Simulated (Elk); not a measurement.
**How ScNb absorbs and reflects light**

Aim: the dielectric function of ScNb, and the optical constants that follow from it.

Main program and level: Elk 11.2.3 (patched build); DFT, PBEsol, all-electron APW+lo, Dirac cores, scalar-relativistic bands, independent-particle optical response without local fields.

**1. Set-up**

It takes space group P-6m2 (No. 187, hexagonal). The conventional cell has a = 3.066 Å, b = 3.066 Å, c = 5.072 Å, α = 90.00°, β = 90.00°, γ = 120.00°. Nb has 6 Nb at 3.07 Å and 6 Sc at 3.09 Å nearest. Nearest to Sc lie 6 Sc at 3.07 Å and 6 Nb at 3.09 Å. Farther neighbours are not listed.

**2. Ground state**

First the ground state: is it a metal or has it a gap?

This step: DFT, PBEsol, all-electron APW+lo, Dirac cores, scalar-relativistic bands, ground state (Elk 11.2.3 (patched build)).

Input file elk.in:

```
tasks
  0
  120

xctype
  22

nempty
  10

lorbcnd
  .true.

rgkmax
  7.0

swidth
  0.0018375

maxscl
  100

epsengy
  1e-05

sppath
  './'

avec
  5.7932282382 0.0000000000 0.0000000000
  -2.8966141191 5.0170828240 0.0000000000
  0.0000000000 0.0000000000 9.5850575110

atoms
  2
  'Nb.in'
  1
  0.3333333333 0.6666666667 0.5000000000   0.000 0.000 0.000
  'Sc.in'
  1
  0.0000000000 0.0000000000 0.0000000000   0.000 0.000 0.000

ngridk
  11 11 6

vkloff
  0.0500 0.1500 0.2500
```

On the command line:

```console
> OMP_NUM_THREADS=2 elk
```

Numbers of over 12 decimals in the logs are rounded to 6 here.

The log of the run:

```text
┌─────────────────────────┐
│ Elk code version 11.2.3 │
└─────────────────────────┘

All units are atomic (Hartree, Bohr, etc.)

┌─────────────────────────────────────────────────┐
│ Ground-state run starting from atomic densities │
└─────────────────────────────────────────────────┘

Lattice vectors :
   5.793228238       0.000000000       0.000000000
  -2.896614119       5.017082824       0.000000000
   0.000000000       0.000000000       9.585057511

Reciprocal lattice vectors :
   1.084574101      0.6261791491      -0.000000000
   0.000000000       1.252358298       0.000000000
   0.000000000      -0.000000000      0.6555187906

Unit cell volume      :    278.5907115
Brillouin zone volume :   0.8903750312

Muffin-tin inner radius fraction :   0.1000000000E-01

Nuclei treated as point charges

Species : 1 (Nb)
 parameters loaded from : Nb.in
 name : niobium
 nuclear charge    :   -41.00000000
 electronic charge :    41.00000000
 atomic mass :    169357.9704
 muffin-tin radius :    2.600000000
 number of radial points in muffin-tin :   1193
 inner part over the whole radius :   0.9932322271E-02
 number on inner part of muffin-tin    :    848
 approximate nuclear radius :   0.8268951942E-04
 number of mesh points to nuclear radius :    418
 atomic positions (lattice), magnetic fields (Cartesian) :
  1 :   0.00000000  0.00000000  0.00000000    0.00000000  0.00000000  0.00000000

Species : 2 (Sc)
 parameters loaded from : Sc.in
 name : scandium
 nuclear charge    :   -21.00000000
 electronic charge :    21.00000000
 atomic mass :    81949.61073
 muffin-tin radius :    2.400000000
 number of radial points in muffin-tin :    993
 inner part over the whole radius :   0.9898716403E-02
 number on inner part of muffin-tin    :    698
 approximate nuclear radius :   0.6711386133E-04
 number of mesh points to nuclear radius :    323
 atomic positions (lattice), magnetic fields (Cartesian) :
  1 :   0.66666667  0.33333333  0.50000000    0.00000000  0.00000000  0.00000000

Total number of atoms per unit cell :    2
Total muffin-tin volume :    131.5280124
 ratio of muffin-tin to unit cell volume :   0.4721191590

Spin treatment :
 spin-unpolarised

Number of Bravais lattice symmetries :   24
Number of crystal symmetries         :   12
Crystal has no inversion symmetry
Complex Hermitian eigensolver will be used

k-point grid :     11    11     6
k-point offset :   0.5000000000E-01  0.1500000000      0.2500000000
k-point set is reduced with full crystal symmetry group
Total number of k-points :      726

Muffin-tin radius times maximum |G+k| :    7.000000000
 using average radius
Maximum |G+k| for APW functions       :    2.800000000
Maximum (1/2)|G+k|²                   :    3.920000000
Maximum |G| for potential and density :    12.00000000
Constant for pseudocharge density :    8
 order of it for each species :   15  15
 order of it for pair densities of each species (exact exchange by exxq0 0: 15) :   11   9
Radial integration step length :    1

G-vector grid sizes :     24    24    40
Number of G-vectors :     8125

Maximum angular momentum used for
 APW functions            :    8
 outer part of muffin-tin :    6
 inner part of muffin-tin :    2

Total nuclear charge    :   -62.00000000
Total core charge       :    38.00000000
Total valence charge    :    24.00000000
Total excess charge     :    0.000000000
Total electronic charge :    62.00000000

Effective Wigner radius, rₛ :    1.023675033

Number of empty states         :     20
Total number of valence states :     33
Total number of core states    :     38

Conduction state local-orbitals added automatically
Third-order local-orbitals added for an l without core states : F
Total number of local-orbitals :    129

Exchange-correlation functional :     22     0     0
 PBEsol, Phys. Rev. Lett. 100, 136406 (2008)
 gradient requirement :    1
 generalised gradient approximation (GGA)

Smearing type :    3
 Fermi-Dirac
Smearing width :   0.1837500000E-02
Effective electronic temperature (K) :    580.2366081

Mixing type :    3
 Broyden mixing, J. Phys. A: Math. Gen. 17, L317 (1984)

Kohn-Sham potential initialised from atomic data

┌──────────────────────────────┐
│ Self-consistent loop started │
└──────────────────────────────┘

┌─────────────────┐
│ Loop number : 1 │
└─────────────────┘

Energies :
 Fermi                       :     0.215820
 sum of occupied eigenvalues :     -2714.0160949448
 electron kinetic            :      4716.6675153402
 core electron kinetic       :      4583.4998731389
 Coulomb                     :     -9143.7364246165
 Coulomb potential           :     -7237.6949454672
 nuclear-nuclear             :     -556.09150844821
 electron-nuclear            :     -9952.0764988300
 Hartree                     :      1364.4315826617
 Madelung                    :     -5524.8889518828
 xc potential                :     -192.98866481773
 exchange                    :     -151.38788500681
 correlation                 :     -3.420830
 electron entropic           :    -0.51664565484153E-03
 total energy                :     -4581.8781411550

Density of states at Fermi energy :    46.02716547
 (states/Hartree/unit cell)

Estimated indirect band gap :   0.8042933848E-04
 from k-point 245 to k-point 568
Estimated direct band gap   :   0.5568038155E-02
 at k-point 457

Charges :
 core                        :    38.00000000
 valence                     :    24.00000000
 interstitial                :    4.032542359
 muffin-tins (core leakage)
  species : 1 (Nb)
   atom 1                    :    38.30673883     (  0.6826351786E-06)
  species : 2 (Sc)
   atom 1                    :    19.66071881     ( -0.2161752981E-06)
 total in muffin-tins        :    57.96745764
 total calculated charge     :    61.99986397
 total charge                :    62.00000000
 error                       :   0.1360320708E-03

┌─────────────────┐
│ Loop number : 2 │
└─────────────────┘

Energies :
 Fermi                       :     0.216175
 sum of occupied eigenvalues :     -2714.1016380945
 electron kinetic            :      4716.8324736521
 core electron kinetic       :      4583.5467598295
 Coulomb                     :     -9143.9028573891
 Coulomb potential           :     -7237.2800602280
 nuclear-nuclear             :     -556.09150844821
 electron-nuclear            :     -9952.8310163824
 Hartree                     :      1365.0196674415
 Madelung                    :     -5525.2628272751
 xc potential                :     -193.65405151867
 exchange                    :     -151.39204010460
 correlation                 :     -3.420967
 electron entropic           :    -0.51913031635439E-03
 total energy                :     -4581.8839100397

Density of states at Fermi energy :    46.44532654
 (states/Hartree/unit cell)

Estimated indirect band gap :   0.5376390114E-04
 from k-point 484 to k-point 618
Estimated direct band gap   :   0.5528187484E-02
 at k-point 427

Charges :
 core                        :    38.00000000
 valence                     :    24.00000000
 interstitial                :    4.025306442
 muffin-tins (core leakage)
  species : 1 (Nb)
   atom 1                    :    38.36363038     (  0.6794803724E-06)
  species : 2 (Sc)
   atom 1                    :    19.61106318     ( -0.2161738664E-06)
 total in muffin-tins        :    57.97469356
 total calculated charge     :    61.99986504
 total charge                :    62.00000000
 error                       :   0.1349635755E-03

RMS change in Kohn-Sham potential (target) :   0.3900113369     (  0.1000000000E-05)
Absolute change in total energy (target)   :   0.5768884666E-02 (  0.1000000000E-04)

[... 13 loops left out ...]

┌──────────────────┐
│ Loop number : 16 │
└──────────────────┘

Energies :
 Fermi                       :     0.291119
 sum of occupied eigenvalues :     -2712.4692188560
 electron kinetic            :      4721.3226449254
 core electron kinetic       :      4583.5523362912
 Coulomb                     :     -9147.9124497225
 Coulomb potential           :     -7230.2899092330
 nuclear-nuclear             :     -556.09150844821
 electron-nuclear            :     -9968.1149972335
 Hartree                     :      1376.2940559592
 Madelung                    :     -5532.7674951060
 xc potential                :     -203.50195454839
 exchange                    :     -151.67986009108
 correlation                 :     -3.423554
 electron entropic           :    -0.63328113721547E-03
 total energy                :     -4581.6938526025

Density of states at Fermi energy :    54.21189281
 (states/Hartree/unit cell)

Estimated indirect band gap :   0.5535761808E-04
 from k-point 403 to k-point 394
Estimated direct band gap   :   0.4569759685E-02
 at k-point 386

Charges :
 core                        :    38.00000000
 valence                     :    24.00000000
 interstitial                :    3.689239983
 muffin-tins (core leakage)
  species : 1 (Nb)
   atom 1                    :    39.10473729     (  0.5987754790E-06)
  species : 2 (Sc)
   atom 1                    :    19.20602273     ( -0.2162531807E-06)
 total in muffin-tins        :    58.31076002
 total calculated charge     :    61.99984349
 total charge                :    62.00000000
 error                       :   0.1565054740E-03

RMS change in Kohn-Sham potential (target) :   0.2428201156E-06 (  0.1000000000E-05)
Absolute change in total energy (target)   :   0.5820389561E-05 (  0.1000000000E-04)

Convergence targets achieved

┌──────────────────┐
│ Loop number : 17 │
└──────────────────┘

Energies :
 Fermi                       :     0.291119
 sum of occupied eigenvalues :     -2712.4692187875
 electron kinetic            :      4721.3226460297
 core electron kinetic       :      4583.5523369489
 Coulomb                     :     -9147.9124513228
 Coulomb potential           :     -7230.2899040779
 nuclear-nuclear             :     -556.09150844821
 electron-nuclear            :     -9968.1150060304
 Hartree                     :      1376.2940631558
 Madelung                    :     -5532.7674992839
 xc potential                :     -203.50196073935
 exchange                    :     -151.67986015390
 correlation                 :     -3.423554
 electron entropic           :    -0.63328141377548E-03
 total energy                :     -4581.6938531613

Density of states at Fermi energy :    54.21191318
 (states/Hartree/unit cell)

Estimated indirect band gap :   0.5534368326E-04
 from k-point 403 to k-point 394
Estimated direct band gap   :   0.4569779062E-02
 at k-point 386

Charges :
 core                        :    38.00000000
 valence                     :    24.00000000
 interstitial                :    3.689239811
 muffin-tins (core leakage)
  species : 1 (Nb)
   atom 1                    :    39.10473795     (  0.5987751024E-06)
  species : 2 (Sc)
   atom 1                    :    19.20602224     ( -0.2162523387E-06)
 total in muffin-tins        :    58.31076019
 total calculated charge     :    61.99984349
 total charge                :    62.00000000
 error                       :   0.1565055124E-03

┌──────────────────────────────┐
│ Self-consistent loop stopped │
└──────────────────────────────┘

Wrote STATE.OUT
```

Wall time 3.4 min (2 threads of Arm Neoverse V2, shared host); peak memory 0.2 GiB; 6.8 min of CPU time.

Numbers from this step:

| Property | Result |
| --- | --- |
| total energy | -4582 Ha |
| Fermi energy | 7.922 eV |
| DOS at the Fermi level | 1.992 states/eV/cell |

There are states at the Fermi level within the smearing, so the occupations stay smeared and the carriers get a Drude term.

(Continued in part 2 of 2.)

[Machine, clock and banner lines and Python warnings are left out of the logs.]

[Logs are printed without paths, hosts, clocks, repeated set-up lines and the standing remarks that a program may print on its own settings, such as how far it seeks lower states.]

[Hosts, paths, dates, database ids (printed as entryN), source tags and the programs' standing remarks are cut or masked in the printed files.]
